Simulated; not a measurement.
# From PBEsol to G0W0: Al5GaP6 (zincblende [001] superlattice), part 2 of 2

How far does one-shot GW move the PBEsol gap of Al5GaP6 (zincblende [001] superlattice)?

PBEsol, then G0W0 on it, plane waves, PAW. Known limits of the many-body steps: finite bands, screening cutoff and k mesh; no spin-orbit coupling in G0W0; d shells not analysed.

So far. Step 2 (Relaxation): The program's warnings for this run: band table not solved further; near symmetry operation missed by atoms. Step 3 (Bands along the symmetry lines): Over mesh and path the gap is 1.438 eV, direct, at k = Γ. The program's warnings for this run: structure snapped to symmetry.

## (4) The quasiparticle correction

G0W0 replaces the xc potential by a self-energy built once from the orbitals of the start. Levels are corrected in the window of bands that the input names, at points of the mesh.

This step: G0W0 on PBEsol, plane waves, PAW; PAW set soft_1.

input.yaml

```yaml
crystal:
  lattice:
    - [3.8672889791, 0.0, 0.0]
    - [0.0, 3.8672899661, 0.0]
    - [0.0, 0.0, 16.3767280528]
  atoms:
    - { symbol: Ga, position: [0.0, 0.0, 0.0416550685] }
    - { symbol: P, position: [0.5, 0.0, 0.1246130322] }
    - { symbol: Al, position: [0.5, 0.5, 0.2077686445] }
    - { symbol: P, position: [0.0, 0.5, 0.2911913657] }
    - { symbol: Al, position: [0.0, 0.0, 0.3746771601] }
    - { symbol: P, position: [0.5, 0.0, 0.4581695879] }
    - { symbol: Al, position: [0.5, 0.5, 0.5416552581] }
    - { symbol: P, position: [0.0, 0.5, 0.625140945] }
    - { symbol: Al, position: [0.0, 0.0, 0.7086332974] }
    - { symbol: P, position: [0.5, 0.0, 0.7921190577] }
    - { symbol: Al, position: [0.5, 0.5, 0.875541765] }
    - { symbol: P, position: [0.0, 0.5, 0.9586972305] }
kpoints:
  mp_grid: { grid: [4, 4, 2] }
hamiltonian:
  xc: pbesol
  pseudopotentials: { kind: paw, paw: { folder: soft_1 }, xc_functional: pbe }
scf:
  occupations: { method: fixed }
gw:
  n_empty_bands: 1021
  ecut_chi: 150.0
  qp_bands: [v4, c4]
  qp_kpoints: band_edges
  screening: { model: contour_deformation }
```

Run with:

```
$ dft run input.yaml --threads 3 --pin off --max-ram 92160MiB --backend cuda --events-out ev --progress --plain --runs-dir out --devices 1 --max-vram 13GiB
```

Numbers of over 12 decimals in the logs are rounded to 6 here.

The log of the run:

```text
[...]
GPUs: using 1 of 1 available (devices: 1).
[...]
GPU FFT provider: cuFFT
GPU libraries: cuBLAS 13.8.2, cuFFT 12.4.0, cuSOLVER 12.3.4
Crystal: 12 atoms, lattice volume = 244.929 Å³
Basis set: ecut = 420 eV, 4831 PW (Γ)
Bands: 41, of which v1, the nominal top of the filled ones, is band 29 counted from 1 (28 counted from 0)
Symmetry: 8 space group operations
[...]
k-points: 12 of 32
[...]
GPU buffer pool allocated for 87480 grid points (all kernels)
[...]
SCF iter   1: F=—  HF=-10814.279799 eV  |F-HF|=—  |Δ(HF+E_count)|=         —  Δρ=4.50e-2  dr2=5.62e0  ethr=3.10e-3  ⟨swp⟩=5.9  Hψ=2079  notcnv=0  defer=102
[...]
SCF iter   9: F=-10812.515150 eV  HF=-10812.515150 eV  |F-HF|=6.13e-10  |Δ(HF+E_count)|=   2.02e-7  Δρ=1.98e-6  dr2=1.33e-8  ethr=1.72e-10  ⟨swp⟩=16.2  Hψ=2865  notcnv=0
SCF 1 converged in 9 iterations: F = -10812.515150 eV  dr2 = 1.33e-8
[...]
the band table was solved once the SCF had ended and its energy, with any forces and stress, was formed, with the checks that follow a solve (2322 applications of the Hamiltonian). They found nothing against the state; the energy, forces and stress were not computed again (output.eigenvalues in the input reference)
[...]
G₀W₀ screening: q 1/12
[... further progress lines ...]
SCF converged after 9 iterations
Free energy (F): -10812.515150 eV
[...]
Internal energy: -10812.515150 eV  (E = F + TS)
E sigma→0 (E₀):  -10812.515150 eV
Fermi energy:    5.294441 eV
[...]
--- Band table (eV; the first three rows and the last of 12) ---
  k-point 0: bands = [... 25 lower, 4.5373, 5.2835, 5.2944, 5.2944, 6.7213, 7.1691, 7.4023, 7.5076, ... 8 higher]
  k-point 1: bands = [... 25 lower, 4.9573, 4.9573, 5.1158, 5.1158, 6.7899, 6.9752, 7.5400, 7.7377, ... 8 higher]
  k-point 2: bands = [... 25 lower, 4.6339, 4.7158, 4.7545, 5.1272, 7.5283, 7.9709, 8.1572, 8.3049, ... 8 higher]
  k-point 11: bands = [... 25 lower, 2.8282, 2.8285, 2.8700, 2.8700, 7.1666, 7.1666, 7.3596, 7.3596, ... 8 higher]
--- G₀W₀: contour deformation, 7 samples at zero and on the imaginary axis and 1 off it, 32 q-points, 1021 empty bands' worth ---
  eigenvalues of the whole cell's RPA ε∞ on this k-mesh (on a slab, of 1 + 4πα/V) = 8.2678, 10.0870, 10.0870; static W/v taken at q = 0 is 0.094420
  bands read: the sum over 1050 bands ends inside a degenerate multiplet in 1 slot, whose members it reads at an even weight; the widest, k=0: bands 1050 to 1051 (counted from 1) at 1/2 each
  gw.qp_kpoints: band_edges: 7 of 12 stored k-points solved, in 1 pass; an edge of the gap read off the rows below is read off those points alone
    valence top: of the k-points left out ik 4 came nearest to being solved in a further pass, in band 29 (counted from 1, as in the quasiparticle table): it holds the edge there only if its correction is more favourable than any solved in that band by at least 0.820 eV; those differ by 0.070 eV
    conduction bottom: of the k-points left out ik 9 came nearest to being solved in a further pass, in band 30 (counted from 1, as in the quasiparticle table): it holds the edge there only if its correction is more favourable than any solved in that band by at least 0.960 eV; those differ by 0.148 eV
    ik  band        ε_KS         Σx   Σc(E_QP)       V_xc       Z   E_QP_lin       E_QP  E_QP is
     0    26      4.5373   -15.7860     1.5903   -13.5115  0.7550     3.8471     3.8530  root
     0    27      5.2835   -15.7955     1.1365   -14.0115  0.7627     4.6320     4.6361  root
     0    28      5.2944   -16.1146     1.3196   -14.1233  0.7606     4.6179     4.6227  root
     0    29      5.2944   -16.1146     1.3196   -14.1233  0.7606     4.6179     4.6227  root
     0    30      6.7213    -5.4581    -3.7981    -9.4180  0.7881     6.8832     6.8829  root
     0    31      7.1691    -6.2893    -3.9191   -10.4315  0.7841     7.3927     7.3922  root
     0    32      7.4023    -6.1864    -3.9236   -10.3091  0.7850     7.6018     7.6014  root
     0    33      7.5076    -6.3397    -3.9669   -10.5614  0.7832     7.7631     7.7624  root
     1    26      4.9573   -15.7218     1.4278   -13.6038  0.7580     4.2616     4.2671  root
     1    27      4.9573   -15.7218     1.4278   -13.6038  0.7580     4.2616     4.2671  root
     1    28      5.1158   -16.1038     1.3693   -14.0739  0.7598     4.4505     4.4552  root
     1    29      5.1158   -16.1038     1.3693   -14.0739  0.7598     4.4505     4.4552  root
     1    30      6.7899    -5.4696    -3.8234    -9.4737  0.7869     6.9710     6.9706  root
     1    31      6.9752    -5.8484    -3.8400    -9.8541  0.7876     7.1412     7.1408  root
     1    32      7.5400    -6.9785    -4.0144   -11.2464  0.7821     7.7941     7.7934  root
     1    33      7.7377    -5.9110    -4.0160   -10.1879  0.7828     7.9993     7.9986  root
     2    26      4.6339   -15.9476     1.5772   -13.6819  0.7555     3.9395     3.9453  root
     2    27      4.7158   -15.7120     1.3554   -13.6913  0.7586     4.0456     4.0506  root
     2    28      4.7545   -15.8003     1.3456   -13.7947  0.7590     4.0897     4.0945  root
     2    29      5.1272   -16.1734     1.4018   -14.0947  0.7590     4.4454     4.4504  root
     2    30      7.5283    -5.9885    -3.9899   -10.1934  0.7838     7.7439     7.7434  root
     2    31      7.9709    -7.4448    -4.0983   -11.8128  0.7787     8.2414     8.2406  root
     2    32      8.1572    -6.0358    -4.1428   -10.4202  0.7788     8.3996     8.3989  root
     2    33      8.3049    -6.7206    -4.1504   -11.1338  0.7775     8.5686     8.5677  root
     3    26      4.6282   -15.5923     1.3991   -13.5241  0.7577     3.9539     3.9591  root
     3    27      4.6737   -15.6679     1.3586   -13.6559  0.7587     4.0154     4.0202  root
     3    28      4.9099   -15.8799     1.4801   -13.7025  0.7570     4.2069     4.2126  root
     3    29      5.0297   -16.2272     1.4327   -14.1259  0.7588     4.3561     4.3611  root
     3    30      7.6565    -5.9241    -4.0250   -10.1713  0.7826     7.8793     7.8788  root
     3    31      7.7153    -6.2409    -4.0345   -10.4982  0.7828     7.9386     7.9381  root
     3    32      8.2485    -7.8278    -4.1583   -12.2735  0.7754     8.5368     8.5358  root
     3    33      8.6168    -7.0120    -4.2240   -11.5142  0.7738     8.8959     8.8950  root
     5    26      4.4516   -16.0756     1.7426   -13.6222  0.7521     3.7341     3.7408  root
     5    27      4.4524   -15.7821     1.5089   -13.5849  0.7557     3.7583     3.7641  root
     5    28      4.4831   -16.2833     1.5845   -14.0352  0.7571     3.8141     3.8195  root
     5    29      4.4842   -15.8608     1.4604   -13.7211  0.7570     3.7994     3.8049  root
     5    30      7.5585    -8.3322    -3.9683   -12.5929  0.7808     7.8517     7.8509  root
     5    31      7.9662    -7.5877    -4.0314   -11.9050  0.7800     8.2530     8.2521  root
     5    32      8.6924    -7.4690    -4.3297   -12.0996  0.7721     8.9945     8.9933  root
     5    33      8.8467    -6.4773    -4.3585   -11.1262  0.7716     9.1383     9.1371  root
[...]
10    30      6.7250    -5.5934    -3.6715    -9.4092  0.7906     6.8694     6.8692  root
    10    31      6.7250    -5.5934    -3.6715    -9.4092  0.7906     6.8694     6.8692  root
    10    32      7.3602    -6.6771    -3.8045   -10.7261  0.7861     7.6053     7.6048  root
    10    33      7.6841    -6.3560    -3.8445   -10.4425  0.7862     7.9267     7.9261  root
    11    26      2.8282   -15.2162     2.0825   -12.4468  0.7387     2.1320     2.1413  root
    11    27      2.8285   -15.4286     2.1788   -12.5223  0.7368     2.0905     2.1011  root
    11    28      2.8700   -15.1727     2.0949   -12.3688  0.7385     2.1515     2.1611  root
    11    29      2.8700   -15.1727     2.0949   -12.3688  0.7385     2.1515     2.1611  root
    11    30      7.1666    -5.7234    -3.7650    -9.6358  0.7859     7.3142     7.3139  root
    11    31      7.1666    -5.7234    -3.7650    -9.6358  0.7859     7.3142     7.3139  root
    11    32      7.3596    -6.0815    -3.7890   -10.0071  0.7864     7.4964     7.4961  root
    11    33      7.3596    -6.0815    -3.7890   -10.0071  0.7864     7.4964     7.4961  root
```

Elapsed: 54 s, on 1 × NVIDIA H100 80GB HBM3 (shared by 6 runs) with 3 threads of AMD EPYC 7R13 (Zen 3), shared host; peak memory 4.2 GiB.

This step gave:

- bands summed: 1050
- RPA ε∞ on this mesh (eigenvalues): 8.268, 10.09, 10.09
- plane waves in the screening matrix: 1021
- q-points in the mesh: 32
- G0W0 gap over the corrected points: 2.233 eV
- k of the valence top: 0, 0, 0
- k of the conduction bottom: -0.5, -0.5, 0
- starting gap on the mesh: 1.427 eV
- Z at the valence top: 0.7627
- Z at the conduction bottom: 0.7906
- least direct G0W0 gap over the corrected points: 2.247 eV

Over 7 of 12 irreducible mesh points the G0W0 gap is 2.233 eV, from k = Γ to k = (-0.500, -0.500, 0.000). The PBEsol gap of this run on the mesh is 1.427 eV. Other states bound it: the two that bound the G0W0 gap lie 1.441 eV apart in PBEsol, so state for state the correction is 2.233 − 1.441 = +0.792 eV, while gap against gap it is 2.233 − 1.427 = +0.806 eV. The start of this run differs from the step before in mesh (6×6×2 and 4×4×2). The program's warnings for this run: structure snapped to symmetry.

Labels follow the order of the start: v1 is the top filled band, c1 the lowest empty one; levels that stay degenerate share a row, the window can cut a multiplet, doubted levels are not marked in this list, bands outside the window were not corrected, and the list may be a part of the corrected levels. The levels before and after the correction (eV, zero at the valence-band top of each column):

|  | conduction bottom | valence top |
| --- | --- | --- |
| Kohn-Sham | 1.43 | 0.00 |
| G0W0 | 2.23 | 0.00 |

|  | level | occupation | energy (eV) |
| --- | --- | --- | --- |
| Kohn-Sham | Γ v3 | 2 | -0.011 |
| Kohn-Sham | Γ v2-v1 | 2 | 0.000 |
| Kohn-Sham | Γ c1 | 0 | 1.427 |
| Kohn-Sham | Γ c2 | 0 | 1.875 |
| Kohn-Sham | Γ c3 | 0 | 2.108 |
| Kohn-Sham | (-0.5 -0.5 0) v3-v2 | 2 | -2.219 |
| Kohn-Sham | (-0.5 -0.5 0) v1 | 2 | -2.203 |
| Kohn-Sham | (-0.5 -0.5 0) c1-c2 | 0 | 1.431 |
| Kohn-Sham | (-0.5 -0.5 0) c3 | 0 | 2.066 |
| G0W0 | Γ v3 | 2 | 0.000 |
| G0W0 | Γ v2-v1 | 2 | -0.013 |
| G0W0 | Γ c1 | 0 | 2.247 |
| G0W0 | Γ c2 | 0 | 2.756 |
| G0W0 | Γ c3 | 0 | 2.965 |
| G0W0 | (-0.5 -0.5 0) v3-v2 | 2 | -2.277 |
| G0W0 | (-0.5 -0.5 0) v1 | 2 | -2.276 |
| G0W0 | (-0.5 -0.5 0) c1-c2 | 0 | 2.233 |
| G0W0 | (-0.5 -0.5 0) c3 | 0 | 2.969 |

The parts of the quasiparticle energy for the two states that bound the G0W0 gap, in eV on the run's own scale (QP = start + Σx + Σc − Vxc, with Σc at the quasiparticle energy):

| edge | k | band | start | Σx | Σc | Vxc | Z | QP |
| --- | --- | --- | --- | --- | --- | --- | --- | --- |
| valence top | Γ | 27 | 5.284 | −15.796 | 1.137 | −14.011 | 0.763 | 4.636 |
| conduction bottom | (-0.500, -0.500, 0.000) | 30 | 6.725 | −5.593 | −3.671 | −9.409 | 0.791 | 6.869 |

## (5) Spin-orbit coupling

This run has two-component orbitals with spin-orbit coupling.

This step: DFT, PBEsol with spin-orbit coupling, plane waves, PAW; PAW set soft_1.

input.yaml: that of step 4 with these lines changed.

```diff
@@ -19,13 +19,28 @@
 kpoints:
-  mp_grid: { grid: [4, 4, 2] }
+  mp_grid: { grid: [6, 6, 2] }
+  band_path:
+    path:
+      - [0.0, 0.0, 0.0]
+      - [0.0, 0.5, 0.0]
+      - [0.5, 0.5, 0.0]
+      - [0.0, 0.0, 0.5]
+      - [0.0, 0.5, 0.5]
+      - [0.5, 0.5, 0.5]
+    npoints: 1
 hamiltonian:
   xc: pbesol
-  pseudopotentials: { kind: paw, paw: { folder: soft_1 }, xc_functional: pbe }
+  pseudopotentials: { kind: paw_fr, paw: { folder: soft_1 }, xc_functional: pbe }
 scf:
   occupations: { method: fixed }
-gw:
-  n_empty_bands: 1021
-  ecut_chi: 150.0
-  qp_bands: [v4, c4]
-  qp_kpoints: band_edges
-  screening: { model: contour_deformation }
+  n_extra_bands: 16
+magnetization:
+  noncollinear: true
+  spin_orbit: true
+output:
+  eigenvalues: true
+  forces: true
+  stress: true
+  write_density: true
+  write_potential: true
+  elf: true
+  volumetric_format: npy
```

The log of the run:

```text
[...]
GPUs: using 1 of 1 available (devices: 1).
[...]
non-collinear run that drives no moment, with spin-orbit: no starting moment large enough to seed its density (crystal.atoms[].spin), no starting occupations that ask for one, no magnetisation constraint and no magnetic field, so the semilocal B_xc is pinned to zero
[...]
GPU FFT provider: cuFFT
GPU libraries: cuBLAS 13.8.2, cuFFT 12.4.0, cuSOLVER 12.3.4
Crystal: 12 atoms, lattice volume = 244.929 Å³
Basis set: ecut = 420 eV, 4831 PW (Γ), exchange–correlation on 54×54×240 points (8 copies of the dense FFT grid, shifted against one another)
Bands: 74, of which v1, the nominal top of the filled ones, is band 58 counted from 1 (57 counted from 0)
Symmetry: 8 space group operations + 8 with time reversal
[...]
k-points: 20 of 72
Projection manifold: j_resolved (fully-relativistic pseudo-atomic orbitals)
[...]
GPU buffer pool allocated for 87480 grid points (all kernels)
[...]
SCF iter   1: F=—  HF=-10814.530948 eV  |F-HF|=—  |Δ(HF+E_count)|=         —  Δρ=4.46e-2  dr2=5.49e0  dr2_m=0.00e0 (ungated)  ethr=3.10e-3  |M|=0.00e0 ∫|m|=0.00e0 μB  |m|>n=0.0e0 m-floor=0.0e0 τ_xc=0.0e0  β_m=0.30  ⟨swp⟩=6.3  Hψ=7553  notcnv=0  defer=202
[...]
spin=Noncollinear: Resta preconditioning applied to the charge; magnetization (m_x, m_y, m_z) channels mix plain (no charge-response kernel on spin).
[...]
site 10: m = (+0.0000, +0.0000, +0.0000) μB, |m| = 0.0000 μB  (R = 0.98 Å)
  site 11: m = (+0.0000, +0.0000, +0.0000) μB, |m| = 0.0000 μB  (R = 0.97 Å)
Free energy (F): -10812.810495 eV
[...]
Internal energy: -10812.810495 eV  (E = F + TS)
E sigma→0 (E₀):  -10812.810495 eV
Fermi energy:    5.302877 eV
[...]
--- Forces (eV/Å), atoms counted from 1 ---
  atom   1  Ga    -0.00000000     0.00000000     0.00000000
  atom   2  P      0.00000000     0.00000000    -0.00107951
  atom   3  Al     0.00000000     0.00000000    -0.00163189
  atom   4  P      0.00000000     0.00000000     0.00023448
  atom   5  Al     0.00000000     0.00000000     0.00020577
  atom   6  P      0.00000000     0.00000000     0.00011863
  atom   7  Al     0.00000000     0.00000000     0.00000000
  atom   8  P      0.00000000     0.00000000    -0.00011863
  atom   9  Al    -0.00000000     0.00000000    -0.00020577
  atom  10  P     -0.00000000     0.00000000    -0.00023448
  atom  11  Al    -0.00000000     0.00000000     0.00163189
  atom  12  P      0.00000000     0.00000000     0.00107951
  max |Σ_I F_I| component: 1.68e-26 eV/Å
--- Stress (GPa, compression-positive) ---
       -0.001900       0.000000       0.000000
        0.000000      -0.001900       0.000000
        0.000000       0.000000      -0.010155
  P = ⅓ Tr σ = -0.0047 GPa (-0.047 kbar)
--- Band table (eV; the first three rows and the last of 20) ---
  k-point 0: bands = [... 54 lower, 5.2979, 5.2979, 5.3029, 5.3029, 6.7192, 6.7192, 7.1650, 7.1650, ... 12 higher]
  k-point 1: bands = [... 54 lower, 5.0841, 5.0841, 5.1223, 5.1223, 6.7879, 6.7879, 6.9719, 6.9719, ... 12 higher]
  k-point 2: bands = [... 54 lower, 4.7983, 4.8016, 5.2189, 5.2196, 7.2172, 7.2191, 7.7672, 7.7678, ... 12 higher]
  k-point 19: bands = [... 54 lower, 2.8626, 2.8626, 2.8664, 2.8664, 7.1613, 7.1613, 7.1653, 7.1653, ... 12 higher]
[key lines of the parts left out:]
SCF converged after 9 iterations
Magnetization: |M| = 0.0000 μB,  M = (+0.0000, +0.0000, +0.0000) μB
```

Run time: 12 s. Hardware: 1 × NVIDIA H100 80GB HBM3 (shared by 6 runs) with 3 threads; peak memory 1.3 GiB.

Numbers from this step:

* pressure: -0.004652 GPa
* gap: 1.416 eV
* valence top at: Γ
* conduction bottom at: Γ
* least direct gap: 1.416 eV

Over mesh and listed points the gap is 1.416 eV, direct, at k = Γ. PBEsol+SOC against PBEsol: 1.416 − 1.438 = −0.022 eV, with the same mesh, set of files (read in its fully relativistic form for the spin-orbit run) and cutoff, and both edges at the same k points. The spin-orbit run sees mesh and listed points alone, so its gap is an upper bound: the coupling can move an edge off these points, the more so as this crystal has no centre of inversion, and the change over the zone, its sign included where it is small, is not known. The program's warnings for this run: structure snapped to symmetry.

## (6) The runs together

Each gap is the least one over the points named; times are wall times on shared hosts, not benchmarks. A G0W0 time includes the run's own self-consistent start. Runs with listed points see these and the mesh alone, so an edge that moves elsewhere is missed. Rows marked * are further runs, not shown as steps, whose inputs differ from the G0W0 step on the same start in the columns given; solver thresholds can differ too.

| level | mesh | files, cutoff | bands summed, screening | points | gap (eV) | valence top | conduction bottom | least direct gap (eV) | time |
| --- | --- | --- | --- | --- | --- | --- | --- | --- | --- |
| PBEsol | 6×6×2 | soft_1 PAW, 420 eV | - | mesh and path | 1.438 | Γ | Γ | 1.438 | 12 s |
| PBEsol+SOC | 6×6×2 | soft_1 PAW, 420 eV | - | mesh and listed points | 1.416 | Γ | Γ | 1.416 | 12 s |
| G0W0@PBEsol* | 4×4×2 | soft_1 PAW, 420 eV | 287, 60 eV | 7 of 12 irreducible mesh points | 1.989 | Γ | (-0.500, -0.500, 0.000) | 1.999 | 21 s |
| G0W0@PBEsol | 4×4×2 | soft_1 PAW, 420 eV | 1050, 150 eV | 7 of 12 irreducible mesh points | 2.233 | Γ | (-0.500, -0.500, 0.000) | 2.247 | 54 s |

## (7) Results

| Property | Result |
| --- | --- |
| PBEsol gap over mesh and path | 1.438 eV, direct, at k = Γ |
| G0W0@PBEsol gap over 7 of 12 irreducible mesh points | 2.233 eV, from k = Γ to k = (-0.500, -0.500, 0.000) |
| PBEsol+SOC gap over mesh and listed points | 1.416 eV |
| GW settings | 4×4×2 mesh, 1021 empty bands, screening to 150 eV, PAW set soft_1 files |
| known limits | finite bands, screening cutoff and k mesh; no spin-orbit coupling in G0W0; d shells not analysed |

What this shows: Over 7 of 12 irreducible mesh points the G0W0 gap is 2.233 eV, from k = Γ to k = (-0.500, -0.500, 0.000). The PBEsol gap of this run on the mesh is 1.427 eV. Other states bound it: the two that bound the G0W0 gap lie 1.441 eV apart in PBEsol, so state for state the correction is 2.233 − 1.441 = +0.792 eV, while gap against gap it is 2.233 − 1.427 = +0.806 eV. The valence state moves by 4.636 − 5.284 = −0.648 eV and the conduction state by 6.869 − 6.725 = +0.144 eV, on the run's own scale; with 287 bands the edge states move by −0.217 and +0.331 eV, so the split between the edges depends on the bands and cutoff. Both edges that PBEsol shows over mesh and path lie at k points where levels were corrected. G0W0 has the conduction bottom at another k point than that. Levels at other points were not corrected, so a lower G0W0 gap elsewhere in the zone is not ruled out. From 287 bands and 60 eV to 1050 bands and 150 eV the gap moves by 2.233 − 1.989 = +0.244 eV; bands and screening cutoff rise together, so their parts are not told apart. Two runs can't test a law of convergence, so the limit is not known. PBEsol+SOC against PBEsol: 1.416 − 1.438 = −0.022 eV, with the same mesh, set of files (read in its fully relativistic form for the spin-orbit run) and cutoff, and both edges at the same k points. The spin-orbit run sees mesh and listed points alone, so its gap is an upper bound: the coupling can move an edge off these points, the more so as this crystal has no centre of inversion, and the change over the zone, its sign included where it is small, is not known. What spin-orbit coupling does to the G0W0 levels was not computed, so no sum with the G0W0 gap is formed. For the G0W0 step: the program's warnings for this run: structure snapped to symmetry. For the further run with 287 bands on the 4×4×2 mesh, the program warns: structure snapped to symmetry. The G0W0 runs are scalar-relativistic. One-shot GW is known to converge slowly in bands for compounds with shallow d shells. The cell holds Ga; the filling of the d shell and its place against the gap were not analysed here. No pair of G0W0 runs that differ in the mesh alone is shown (4×4×2 is a supercell whose nearest images lie 15 Å apart), so the error from the mesh is not known here. G0W0 is shown with one set of atomic data (soft_1 PAW), so the error from the files is not known here.

[Paths, hosts, dates, memory and timing lines, banners, echoed tables and standing remarks are left out of the program output.]

[Logs are printed without paths, hosts, clocks, repeated set-up lines and the standing remarks that a program may print on its own settings, such as how far it seeks lower states.]

[Runs of the session that timed out or met a known fault of the program may be left out.]

[Cells called generated may have been cut or substituted from an entry of the Crystallography Open Database or the Materials Project.]

[Hosts, paths, dates, database ids (printed as entryN), source tags and the programs' standing remarks are cut or masked in the printed files.]

[Where an RPA ε∞ is given, it is that of the G0W0 mesh and is not shown converged in it. Names of k-points follow the symmetry that the program found, which can be lower than the space group named. Band edges on a path are those of the sampled points; other points can move an edge, and change direct to indirect where valleys lie close.]

[Hybrid gaps are those of their k-mesh and are not shown converged in it.]
